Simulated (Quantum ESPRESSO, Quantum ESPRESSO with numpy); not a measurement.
# Carriers in CdH2 (invented, CdI2 type), part 6 of 6

Aim: where do the bands of CdH2 (invented, CdI2 type) have their extrema, how heavy are electrons and holes, and what Seebeck coefficient follows?

Quantum ESPRESSO 7.5; DFT PBE, scalar-relativistic, plane waves, SG15 norm-conserving pseudopotentials.

So far. Step 6 (Bands along a path): On this path the gap is indirect, 1.63 eV, with the valence top between K and Γ and the conduction bottom at K. The least direct gap is 2.47 eV. Step 9 (Curvature at the band edges): The refined gap is 1.601 eV, 33 meV under the value on the ground-state mesh, which misses an extremum.

**10. Transport from the interpolated bands**

Boltzmann transport with one relaxation time: doping only moves the chemical potential, and τ drops out of the Seebeck and Hall coefficients.

This step: DFT PBE, scalar-relativistic, plane waves, SG15 norm-conserving pseudopotentials (Quantum ESPRESSO with numpy post-processing).

Numbers from this step:

```yaml
hole_density_of_states_mass_at_300_k: 2.76 m_e, all valleys
electron_density_of_states_mass_at_300_k: 0.793 m_e, all valleys; rough where light
gap_used: 1.601 eV
```

Rigid bands, constant relaxation time; rows that the mesh does not resolve are left out; y agrees with x. Transport, by row, the first 40 of 46 rows:

| T (K) | doping (cm^-3, + holes) | mu - E_VBM (eV) | S x (uV/K) | S z (uV/K) | sigma/tau x (1/(Ω m s)) | sigma/tau z (1/(Ω m s)) | kappa_e/tau x (W/(m K s)) | kappa_e/tau z (W/(m K s)) | S² sigma/tau x (W/(m K² s)) | S² sigma/tau z (W/(m K² s)) | R_H, B along z (cm³/C) | Lorenz number (1e-8 V²/K²) | conductivity mass (m_e) | minority/majority carriers | mean S with tau ~ 1/DOS (uV/K) |
| --- | --- | --- | --- | --- | --- | --- | --- | --- | --- | --- | --- | --- | --- | --- | --- |
| 300 | -1.00e21 | 1.979 | -29.3 | 4.9 | 1.02e20 | 3.30e18 | 7.23e14 | 2.36e13 | 8.76e10 | 78400000 | -0.00621 | 2.37 | 0.408 | 6.50e-35 | -23.1 |
| 300 | -3.00e20 | 1.79 | -60.1 | -40.9 | 3.39e19 | 2.45e18 | 2.40e14 | 1.54e13 | 1.23e11 | 4.09e9 | -0.0207 | 2.35 | 0.361 | 3.30e-31 | -28.7 |
| 300 | -1.00e19 | 1.592 | -271.4 | -264.5 | 1.21e18 | 1.08e17 | 6.99e12 | 5.75e11 | 8.94e10 | 7.58e9 | -0.622 | 1.91 | 0.333 | 2.10e-26 | -222.2 |
| 300 | -3.00e18 | 1.557 | -372 | -365.4 | 3.65e17 | 3.27e16 | 2.07e12 | 1.71e11 | 5.05e10 | 4.37e9 | -2.07 | 1.88 | 0.333 | 2.70e-25 | -321.5 |
| 300 | -1.00e18 | 1.528 | -465.7 | -459.2 | 1.22e17 | 1.09e16 | 6.87e11 | 5.69e10 | 2.64e10 | 2.30e9 | -6.22 | 1.87 | 0.332 | 2.50e-24 | -414.9 |
| 300 | -1.00e17 | 1.468 | -663.7 | -657.3 | 1.22e16 | 1.09e15 | 6.86e10 | 5.68e9 | 5.36e9 | 4.72e8 | -62.2 | 1.87 | 0.332 | 2.50e-22 | -612.7 |
| 300 | 1.00e17 | 0.1822 | 827.2 | 820.3 | 5.96e15 | 1.28e15 | 3.46e10 | 6.89e9 | 4.08e9 | 8.62e8 | 50.4 | 1.92 | 0.64 | 2.50e-22 | 773.1 |
| 300 | 1.00e18 | 0.1226 | 628.8 | 621.9 | 5.96e16 | 1.28e16 | 3.46e11 | 6.89e10 | 2.36e10 | 4.95e9 | 5.04 | 1.92 | 0.64 | 2.50e-24 | 574.8 |
| 300 | 3.00e18 | 0.0941 | 534.3 | 527.4 | 1.79e17 | 3.84e16 | 1.04e12 | 2.07e11 | 5.11e10 | 1.07e10 | 1.68 | 1.92 | 0.64 | 2.80e-25 | 480.3 |
| 300 | 1.00e19 | 0.0624 | 431.1 | 424.1 | 5.96e17 | 1.28e17 | 3.47e12 | 6.91e11 | 1.11e11 | 2.30e10 | 0.504 | 1.93 | 0.64 | 2.50e-26 | 377.3 |
| 300 | 3.00e19 | 0.0325 | 337.9 | 330.8 | 1.79e18 | 3.83e17 | 1.05e13 | 2.08e12 | 2.04e11 | 4.19e10 | 0.168 | 1.94 | 0.641 | 2.60e-27 | 284.8 |
| 300 | 1.00e20 | -0.0038 | 239.1 | 231.8 | 5.95e18 | 1.26e18 | 3.57e13 | 7.06e12 | 3.40e11 | 6.78e10 | 0.05 | 1.99 | 0.643 | 1.90e-28 | 187.9 |
| 300 | 3.00e20 | -0.0463 | 157.7 | 149.7 | 1.77e19 | 3.68e18 | 1.12e14 | 2.17e13 | 4.40e11 | 8.24e10 | 0.0163 | 2.1 | 0.649 | 1.20e-29 | 109.9 |
| 300 | 1.00e21 | -0.1187 | 90.7 | 80.2 | 5.72e19 | 1.11e19 | 3.97e14 | 7.16e13 | 4.71e11 | 7.15e10 | 0.00452 | 2.3 | 0.674 | 2.20e-31 | 46.6 |
| 600 | -1.00e21 | 1.975 | -54.4 | 0.9 | 1.01e20 | 3.21e18 | 1.33e15 | 3.95e13 | 2.98e11 | 2580000 | -0.00621 | 2.19 | 0.413 | 9.20e-18 | -39.3 |
| 600 | -3.00e20 | 1.775 | -111.5 | -72.4 | 3.33e19 | 2.13e18 | 4.28e14 | 2.01e13 | 4.13e11 | 1.12e10 | -0.0207 | 2.13 | 0.369 | 1.50e-15 | -66 |
| 600 | -1.00e20 | 1.665 | -180.4 | -153.1 | 1.15e19 | 8.70e17 | 1.41e14 | 7.77e12 | 3.75e11 | 2.04e10 | -0.0621 | 2.02 | 0.354 | 3.70e-14 | -128 |
| 600 | -3.00e19 | 1.582 | -273.1 | -249.8 | 3.51e18 | 2.79e17 | 4.12e13 | 2.41e12 | 2.61e11 | 1.74e10 | -0.207 | 1.94 | 0.348 | 6.20e-13 | -217.1 |
| 600 | -1.00e19 | 1.518 | -364.4 | -342.2 | 1.17e18 | 9.47e16 | 1.36e13 | 8.08e11 | 1.56e11 | 1.11e10 | -0.622 | 1.91 | 0.346 | 6.30e-12 | -307.2 |
| 600 | -3.00e18 | 1.454 | -466.9 | -445.2 | 3.53e17 | 2.86e16 | 4.06e12 | 2.43e11 | 7.69e10 | 5.67e9 | -2.07 | 1.9 | 0.346 | 7.30e-11 | -409.3 |
| 600 | -1.00e18 | 1.397 | -561.2 | -539.6 | 1.18e17 | 9.55e15 | 1.35e12 | 8.10e10 | 3.70e10 | 2.78e9 | -6.22 | 1.9 | 0.345 | 6.70e-10 | -503.4 |
| 600 | -1.00e17 | 1.277 | -759.5 | -737.9 | 1.18e16 | 9.56e14 | 1.35e11 | 8.10e9 | 6.78e9 | 5.21e8 | -62.2 | 1.89 | 0.345 | 6.70e-8 | -701.6 |
| 600 | 1.00e17 | 0.4233 | 932.1 | 913.5 | 5.72e15 | 1.12e15 | 7.04e10 | 1.14e10 | 4.97e9 | 9.32e8 | 45.9 | 2.02 | 0.673 | 6.70e-8 | 862.7 |
| 600 | 1.00e18 | 0.3042 | 733.7 | 715.1 | 5.72e16 | 1.12e16 | 7.04e11 | 1.14e11 | 3.08e10 | 5.71e9 | 4.59 | 2.02 | 0.673 | 6.70e-10 | 664.3 |
| 600 | 3.00e18 | 0.2473 | 639.1 | 620.5 | 1.72e17 | 3.35e16 | 2.11e12 | 3.41e11 | 7.01e10 | 1.29e10 | 1.53 | 2.02 | 0.673 | 7.50e-11 | 569.7 |
| 600 | 1.00e19 | 0.1848 | 535.5 | 516.9 | 5.72e17 | 1.12e17 | 7.04e12 | 1.14e12 | 1.64e11 | 2.98e10 | 0.459 | 2.02 | 0.673 | 6.70e-12 | 466.2 |
| 600 | 3.00e19 | 0.127 | 441.5 | 422.8 | 1.72e18 | 3.34e17 | 2.12e13 | 3.41e12 | 3.34e11 | 5.97e10 | 0.153 | 2.02 | 0.674 | 7.30e-13 | 372.3 |
| 600 | 1.00e20 | 0.0616 | 339.9 | 320.9 | 5.70e18 | 1.10e18 | 7.07e13 | 1.14e13 | 6.59e11 | 1.14e11 | 0.0455 | 2.04 | 0.676 | 6.20e-14 | 271 |
| 600 | 3.00e20 | -0.0039 | 251.2 | 231.3 | 1.70e19 | 3.22e18 | 2.14e14 | 3.39e13 | 1.07e12 | 1.72e11 | 0.0149 | 2.07 | 0.682 | 5.80e-15 | 182.9 |
| 600 | 1.00e21 | -0.0933 | 165.6 | 143.3 | 5.52e19 | 9.85e18 | 7.14e14 | 1.10e14 | 1.51e12 | 2.02e11 | 0.00416 | 2.13 | 0.703 | 3.10e-16 | 99.2 |
| 900 | -1.00e21 | 1.967 | -77.1 | -9.4 | 9.86e19 | 3.01e18 | 1.80e15 | 4.61e13 | 5.85e11 | 2.68e8 | -0.00623 | 2.02 | 0.422 | 7.10e-12 | -54.5 |
| 900 | -3.00e20 | 1.75 | -150.7 | -97.2 | 3.24e19 | 1.80e18 | 5.68e14 | 2.02e13 | 7.35e11 | 1.70e10 | -0.0207 | 1.93 | 0.381 | 3.90e-10 | -102.4 |
| 900 | -1.00e20 | 1.623 | -230.6 | -186.3 | 1.11e19 | 7.29e17 | 1.90e14 | 7.57e12 | 5.92e11 | 2.53e10 | -0.0623 | 1.88 | 0.368 | 6.00e-9 | -174.4 |
| 900 | -3.00e19 | 1.513 | -328.2 | -287.5 | 3.38e18 | 2.33e17 | 5.69e13 | 2.36e12 | 3.64e11 | 1.93e10 | -0.208 | 1.85 | 0.363 | 8.30e-8 | -269.1 |
| 900 | -1.00e19 | 1.423 | -421 | -381.3 | 1.13e18 | 7.92e16 | 1.89e13 | 7.95e11 | 2.00e11 | 1.15e10 | -0.623 | 1.84 | 0.361 | 7.90e-7 | -361.1 |
| 900 | -3.00e18 | 1.328 | -524.1 | -484.7 | 3.40e17 | 2.39e16 | 5.68e12 | 2.40e11 | 9.33e10 | 5.62e9 | -2.08 | 1.83 | 0.361 | 9.00e-6 | -463.9 |
| 900 | -1.00e18 | 1.242 | -618.5 | -579.1 | 1.13e17 | 7.99e15 | 1.91e12 | 8.31e10 | 4.33e10 | 2.68e9 | -6.23 | 1.85 | 0.36 | 8.20e-5 | -558.3 |
| 900 | -1.00e17 | 1.064 | -807.7 | -756.5 | 1.15e16 | 8.14e14 | 3.87e11 | 4.03e10 | 7.48e9 | 4.66e8 | -61.2 | 3.81 | 0.359 | 0.0081 | -754.8 |
| 900 | 1.00e17 | 0.6902 | 957.7 | 953.5 | 5.56e15 | 9.65e14 | 4.97e11 | 4.04e10 | 5.10e9 | 8.78e8 | 37.1 | 9.51 | 0.705 | 0.0081 | 696.5 |
| 900 | 1.00e18 | 0.5122 | 796.5 | 770.2 | 5.43e16 | 9.51e15 | 9.56e11 | 1.34e11 | 3.44e10 | 5.64e9 | 4.09 | 1.93 | 0.716 | 8.20e-5 | 719.8 |

Mean of the diagonal. Table of Seebeck coefficient by p-type doping:

```csv
p-type doping (cm^-3),300 K (μV/K),600 K (μV/K),900 K (μV/K)
1.0e17,825,926,956
1.0e18,626,728,788
3.0e18,532,633,693
1.0e19,429,529,590
3.0e19,336,435,495
1.0e20,237,334,393
3.0e20,155,244,301
1.0e21,87.2,158,206
```

Table of density of states by energy, zero at the valence-band maximum; read off at these points:

energy (eV), density of states (states/eV/cell) and a bar:
```
    -1.40       0.50 #######
    -1.20       0.45 ######
    -1.00       0.54 #######
    -0.80       1.69 #######################
    -0.72       2.09 #############################
    -0.60       2.05 ############################
    -0.52       2.20 ##############################
    -0.44       2.11 #############################
    -0.40       1.76 ########################
    -0.20       0.93 #############
     0.00       0.04 #
     0.20       0.00 
     0.40       0.00 
     0.60       0.00 
     0.80       0.00 
     1.00       0.00 
     1.20       0.00 
     1.40       0.00 
     1.60       0.00 
     1.80       0.11 #
     2.00       0.21 ###
     2.20       0.23 ###
     2.40       0.25 ###
     2.60       0.40 #####
     2.80       0.60 ########
     2.92       1.21 ################
     3.00       1.19 ################
```

Settings: bands on 18×18×8 points, 1515 star functions (5 a point), sums on 90×90×48; no shift of the gap.

The thermal density-of-states mass of electrons, 0.79 mₑ, agrees with 0.78 mₑ from the curvature and the valley count.

**11. Outcome**

- gap: 1.601 eV, indirect
- valence-band maximum: Γ–K at 0.71
- conduction-band minimum: K
- electron masses (mₑ): 0.224, 0.224, 2.37
- electron valleys: 2
- hole masses (mₑ): 0.353, 0.651, 2.18
- hole valleys: 6
- Seebeck coefficient at 300 K, n-type 1e19 cm⁻³ (x, y, z): -271, -271, -264 µV/K
- Seebeck coefficient at 300 K, p-type 1e19 cm⁻³ (x, y, z): 431, 431, 424 µV/K

In words: CdH2 (invented, CdI2 type) has an indirect gap of 1.60 eV at this level, from Γ–K at 0.71 to K, with conductivity masses of 0.32 mₑ (from the curvature) for electrons and 0.62 mₑ for holes. The conduction valley is strongly anisotropic: its heaviest mass is 11 times its lightest. Between 1e17 and 1e18 cm⁻³ the Seebeck coefficient of holes falls by 198 µV/K, the (k/e) ln 10 = 198 µV/K a decade of a non-degenerate gas. Semilocal functionals usually give gaps that are too small, and light masses that are too light along with them. Spin–orbit coupling is left out, which can shift and split bands of the heavier elements. The structure was built on a prototype and is not known to exist; its stability against other structures was not tested.

Wall times in the study that this comes from, which may hold more runs than are used here (Quantum ESPRESSO's pw.x, PBE, CdH2, 3 atoms, cutoff 60 Ry), all on 4 MPI ranks of Arm Neoverse V1, shared host:

| run | k-mesh | dense mesh | runs | wall time |
| --- | --- | --- | --- | --- |
| SCF | 6×6×4 | – | 1 | 4 s |
| cell relaxation | 9×9×4 | – | 1 | 1.8 min |
| SCF | 9×9×4 | – | 1 | 6.5 s |
| states at fixed density | 18×18×8 | 18×18×8 | 1 | 27 s |
| bands at fixed density | – | – | 4 | 2.5 to 11 s each |

Each time is that of one step. Some steps read the files of earlier runs, which need not all be listed here.

[Launcher and loader lines and one remark on files are left out of these logs.]

[Logs are printed without paths, hosts, clocks, repeated set-up lines and the standing remarks that a program may print on its own settings, such as how far it seeks lower states.]

[Hosts, paths, dates, database ids (printed as entryN), source tags and the programs' standing remarks are cut or masked in the printed files.]
